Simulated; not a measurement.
# SnCl2 monolayer (1T): phonon inputs changed

Which inputs matter for the phonons of SnCl2 monolayer (1T), and which break the run?

Method: DFT LDA, scalar-relativistic, plane waves, PAW.

This is a report of a sequence of runs, with most program output left out.

### 1. Starting point

The cell holds 3 atoms: 1 Sn and 2 Cl. Cell: a = 4.136 Å, b = 4.136 Å, c = 29.200 Å, α = 90.0°, β = 90.0°, γ = 120.0°. Vacuum lies along c.

### 2. Modes at Γ

The cell comes from relaxations at this level that are not shown. The zone centre comes first: it holds the modes that light can see, as far as symmetry allows. The response to a homogeneous field gives the Born charges and the dielectric tensor, and its change with displacement the Raman tensors.

input.yaml

```yaml
crystal:
  lattice:
    - [4.1358248817, 0.0, 0.0]
    - [-2.0679124409, 3.5817294132, 0.0]
    - [0.0, 0.0, 29.2]
  atoms:
    - { symbol: Sn, position: [0.0, 0.0, 0.3424657534] }
    - { symbol: Cl, position: [0.3333333333, 0.6666666667, 0.3934246581] }
    - { symbol: Cl, position: [0.6666666667, 0.3333333333, 0.2915068488] }
  periodic: [true, true, false]
kpoints:
  mp_grid: { grid: [9, 9, 1] }
hamiltonian:
  xc: lda
scf:
  occupations: { method: fixed }
output:
  eigenvalues: true
phonons:
  method: dfpt
  dielectric: true
  raman: true
```

Launch:

```bash
> dft run input.yaml --threads 8 --pin off --max-ram 14336MiB --backend cpu --events-out ev --progress --plain --runs-dir out
```

The job ended after 2.3 min (8 threads of Intel Xeon 6975P-C (Granite Rapids), shared host; peak memory 3.6 GiB; 17 min of CPU time).

Numbers from this step:

| Property | Result |
| --- | --- |
| gap on the k-mesh | 2.099 eV |
| sum-rule residual before enforcement | 5.55e-5 eV/Å² |
| miss of the charge sum rule | 0.001043 e |
| estimated error of the dielectric tensor | 0.004195 |
| estimated error of the Born charges | 0.01917 e |
| point group | -3m |
| area per atom | 4.938 Å² |
| highest optical mode at the zone centre (no LO-TO term) | 211.9 cm⁻¹ |
| lowest optical zone-centre mode | 70.86 cm⁻¹ |
| largest Born charge (third of the trace) | 2.966 e |

Without the LO-TO term. Patterns of degenerate modes are one choice out of their space. The modes at Γ (shares of kinetic energy by element, %):

```csv
mode,frequency (cm⁻¹),symmetry,Sn %,Cl %
1,0.0,acoustic,63,37
2,0.0,acoustic,63,37
3,0.0,acoustic,63,37
4,70.9,Eu,37,63
5,70.9,Eu,37,63
6,153.0,Eg,0,100
7,153.0,Eg,0,100
8,176.9,A1g,0,100
9,211.9,A2u,37,63
```

Displacements in mode 5 (70.9 cm⁻¹), the largest set to 1:
```
Sn1  0.60  0.00  0.00
Cl2 -1.00  0.00  0.00
Cl3 -1.00  0.00  0.00
```

Displacements in mode 7 (153.0 cm⁻¹), the largest set to 1:
```
Sn1  0.00  0.00  0.00
Cl2 -1.00 -0.12  0.00
Cl3  1.00  0.12  0.00
```

Before it was imposed, the acoustic sum rule was missed by 5.5e-5 eV/Å² and the charge sum rule by 0.0010 e. Small misses are needed for a sound result but don't prove that mesh and cutoff are converged. The lowest optical mode is real, 70.9 cm⁻¹.

### 3. Phonons on a q mesh

Stability and thermal properties need the whole zone. Linear response on a 3×3×1 q mesh gives force constants as far as a supercell of that size would, and the tensors from the zone-centre run are typed in so that the long-range dipole term is interpolated apart.

input.yaml, the sections that differ from step 2:

```yaml
phonons:
  method: dfpt
  qmesh: [3, 3, 1]
  temperatures: { t_max: 1000, t_step: 50 }
  qpath:
    path:
      - [0.0, 0.0, 0.0]
      - [0.5, 0.0, 0.0]
      - [0.33333333, 0.33333333, 0.0]
      - [0.0, 0.0, 0.0]
    npoints: 10
  isolated: true
  non_analytic_term:
    high_frequency_dielectric_tensor: [[1.7995, 0.0, 0.0], [0.0, 1.7995, 0.0], [0.0, 0.0, 1.1424]]
    born_effective_charges:
      - { species: Sn, tensor: [[4.2069, 0.0, 0.0], [0.0, 4.2069, 0.0], [0.0, 0.0, 0.485]] }
      - { species: Cl, tensor: [[-2.1035, 0.0, 0.0], [0.0, -2.1035, 0.0], [0.0, 0.0, -0.2425]] }
      - { species: Cl, tensor: [[-2.1035, 0.0, 0.0], [0.0, -2.1035, 0.0], [0.0, 0.0, -0.2425]] }
    source: "zone-centre run at this cell"
# crystal, kpoints, hamiltonian, scf, output: as in step 2
```

The job ended after 52 s (8 threads; peak memory 1.7 GiB).

Numbers from this step:

- sum-rule residual before enforcement: 1.51e-4 eV/Å²
- lowest frequency on the path: -85.65 cm⁻¹
- highest frequency on the path or at a solved wavevector: 211.9 cm⁻¹
- lowest mode on the q mesh (acoustic modes at Γ apart): -74.3 cm⁻¹

Frequencies (cm⁻¹) solved at each irreducible wavevector; negative means imaginary. Frequencies by wavevector, by row:

```csv
q in reciprocal lattice units,star,mode 1,mode 2,mode 3,mode 4,mode 5,mode 6,mode 7,mode 8,mode 9
0 0 0,1,0,0,0,70.9,70.9,153,153,176.9,211.9
0 0.3333 0,6,-37.2,32.7,47.5,67.3,80,143,164.8,177.8,203.3
0.3333 0.3333 0,2,-74.3,58.9,72.3,72.3,108.5,108.5,163.3,163.3,189.2
```

Symmetry leaves 3 wavevectors to solve. The lowest mode among them, the acoustic zeros apart, lies at q = (0.333, 0.333, 0) and is imaginary, 74.3i cm⁻¹, so the energy falls along it. Between them the interpolated path dips to 86i cm⁻¹.

### 4. Test: Anderson mixing at beta 1.5

The change under test: Anderson mixing at beta 1.5. Strong mixing can keep the SCF from settling. Against the base run the input also has no typed dielectric and Born tensors, no q mesh and a cap on SCF iterations.

input.yaml, the sections that differ from step 3:

```yaml
scf:
  occupations: { method: fixed }
  max_iter: 50
  mixing: { algorithm: anderson, beta: 1.5, ndim: 1, preconditioner: none }
phonons:
  method: dfpt
# crystal, kpoints, hamiltonian, output: as in step 3
```

The job ended after 0.02 s (8 threads; peak memory 0.04 GiB).

The program refused the input before any cycle.

The program's message: “Error: invalid value for `scf.mixing.beta`: must be finite and in (0, 1]; got 1.5”

The fault put into the input: mixing far too strong.

### 5. Test: response accuracy low

The change under test: response accuracy low. The key sets when the response loops end. Against the base run the input also has a 2×2×1 q mesh, its own field response in place of the typed tensors and a 10×10×1 k mesh.

input.yaml, the sections that differ from step 4:

```yaml
kpoints:
  mp_grid: { grid: [10, 10, 1] }
scf:
  occupations: { method: fixed }
phonons:
  method: dfpt
  dielectric: true
  qmesh: [2, 2, 1]
  temperatures: { t_max: 1000, t_step: 50 }
  qpath:
    path:
      - [0.0, 0.0, 0.0]
      - [0.5, 0.0, 0.0]
      - [0.33333333, 0.33333333, 0.0]
      - [0.0, 0.0, 0.0]
    npoints: 10
  isolated: true
  response_accuracy: low
# crystal, hamiltonian, output: as in step 4
```

Wall time 43 s (8 threads); peak memory 1.7 GiB; 5 min of CPU time.

Numbers from this step:

```yaml
gap_on_the_k_mesh: 2.119 eV
sum_rule_residual_before_enforcement: 4.17e-4 eV/Å²
miss_of_the_charge_sum_rule: 8.83e-4 e
estimated_error_of_the_dielectric_tensor: 0.004322
estimated_error_of_the_born_charges: 0.01985 e
lowest_frequency_on_the_path: -72.36 cm⁻¹
lowest_optical_zone_centre_mode: 70.85 cm⁻¹
lowest_mode_on_the_q_mesh_acoustic_modes_at_gamma_apart: -72.36 cm⁻¹
```

Frequencies (cm⁻¹) solved at each irreducible wavevector; negative means imaginary. Frequencies by wavevector, by row:

```csv
q in reciprocal lattice units,star,mode 1,mode 2,mode 3,mode 4,mode 5,mode 6,mode 7,mode 8,mode 9
0 0 0,1,0,0,0,70.8,70.8,153,153,176.9,211.9
0 -0.5 0,3,-72.4,-15.8,48.5,51.3,81.4,141.3,153.2,188.5,190.8
```

Without the LO-TO term. Patterns of degenerate modes are one choice out of their space. Modes at Γ, with each element's share of the kinetic energy:

```csv
mode,frequency (cm⁻¹),symmetry,Sn %,Cl %
1,0.0,acoustic,63,37
2,0.0,acoustic,63,37
3,0.0,acoustic,63,37
4,70.8,Eu,37,63
5,70.8,Eu,37,63
6,153.0,Eg,0,100
7,153.0,Eg,0,100
8,176.9,A1g,0,100
9,211.9,A2u,37,63
```

With response accuracy low the modes at Γ move by less than 0.1 cm⁻¹.

### 6. Test: Gaussian smearing 0.01 eV

The change under test: Gaussian smearing 0.01 eV. Smearing changes how the states near the Fermi level or the gap screen a displacement. Against the base run the input also has a 2×2×1 q mesh, no typed dielectric and Born tensors and a 10×10×1 k mesh.

Changes to input.yaml since step 5:

```diff
@@ -15,3 +15,3 @@
 scf:
-  occupations: { method: fixed }
+  occupations: { method: gaussian, width: 0.01 }
 output:
@@ -20,3 +20,2 @@
   method: dfpt
-  dielectric: true
   qmesh: [2, 2, 1]
@@ -30,3 +29 @@
     npoints: 10
-  isolated: true
-  response_accuracy: low
```

Elapsed: 32 s, on 8 threads; peak memory 1.5 GiB; 3.9 min of CPU time.

Numbers from this step:

```yaml
sum_rule_residual_before_enforcement: 6.26e-5 eV/Å²
lowest_frequency_on_the_path: -72.35 cm⁻¹
lowest_optical_zone_centre_mode: 70.86 cm⁻¹
lowest_mode_on_the_q_mesh_acoustic_modes_at_gamma_apart: -72.35 cm⁻¹
```

Frequencies (cm⁻¹) solved at each irreducible wavevector; negative means imaginary. Frequencies by wavevector, by row:

```csv
q in reciprocal lattice units,star,mode 1,mode 2,mode 3,mode 4,mode 5,mode 6,mode 7,mode 8,mode 9
0 0 0,1,0,0,0,70.9,70.9,153,153,176.9,211.9
0 -0.5 0,3,-72.3,-15.8,48.5,51.3,81.4,141.3,153.2,188.5,190.8
```

Without the LO-TO term. Patterns of degenerate modes are one choice out of their space. Modes at Γ, with each element's share of the kinetic energy:

```csv
mode,frequency (cm⁻¹),symmetry,Sn %,Cl %
1,0.0,acoustic,63,37
2,0.0,acoustic,63,37
3,0.0,acoustic,63,37
4,70.9,Eu,37,63
5,70.9,Eu,37,63
6,153.0,Eg,0,100
7,153.0,Eg,0,100
8,176.9,A1g,0,100
9,211.9,A2u,37,63
```

With Gaussian smearing 0.01 eV the modes at Γ move by less than 0.1 cm⁻¹. The gap is many times the width, so the smearing changes the occupations by next to nothing.

### 7. Outcome

| Quantity | Value |
| --- | --- |
| highest optical mode at the zone centre (no LO-TO term), base | 212 cm⁻¹ |
| lowest optical zone-centre mode, base | 70.9 cm⁻¹ |
| highest optical mode at the zone centre (no LO-TO term), response accuracy low | 212 cm⁻¹ |
| lowest optical zone-centre mode, response accuracy low | 70.8 cm⁻¹ |
| highest optical mode at the zone centre (no LO-TO term), Gaussian smearing 0.01 eV | 212 cm⁻¹ |
| lowest optical zone-centre mode, Gaussian smearing 0.01 eV | 70.9 cm⁻¹ |

What this shows: With Anderson mixing at beta 1.5 the run was refused at the start: mixing far too strong. With response accuracy low the modes at Γ move by less than 0.1 cm⁻¹. With Gaussian smearing 0.01 eV the modes at Γ move by less than 0.1 cm⁻¹. The gap is many times the width, so the smearing changes the occupations by next to nothing. The base run itself has imaginary modes: it ran to its end, but the structure is not a minimum. In a sheet or slab the interpolated bending branch near Γ is rough, since the rotational sum rule isn't imposed. Dielectric tensors refer to the cell with its vacuum. Spin-orbit coupling is left out, which can matter for the heavy elements here. The starting cell was built on a prototype and not taken from a measurement. These are harmonic frequencies at zero temperature: anharmonic shifts, linewidths and thermal expansion are left out.

[Logs are printed without paths, hosts, clocks, repeated set-up lines and the standing remarks that a program may print on its own settings, such as how far it seeks lower states.]

[Hosts, paths, dates, database ids (printed as entryN), source tags and the programs' standing remarks are cut or masked in the printed files.]
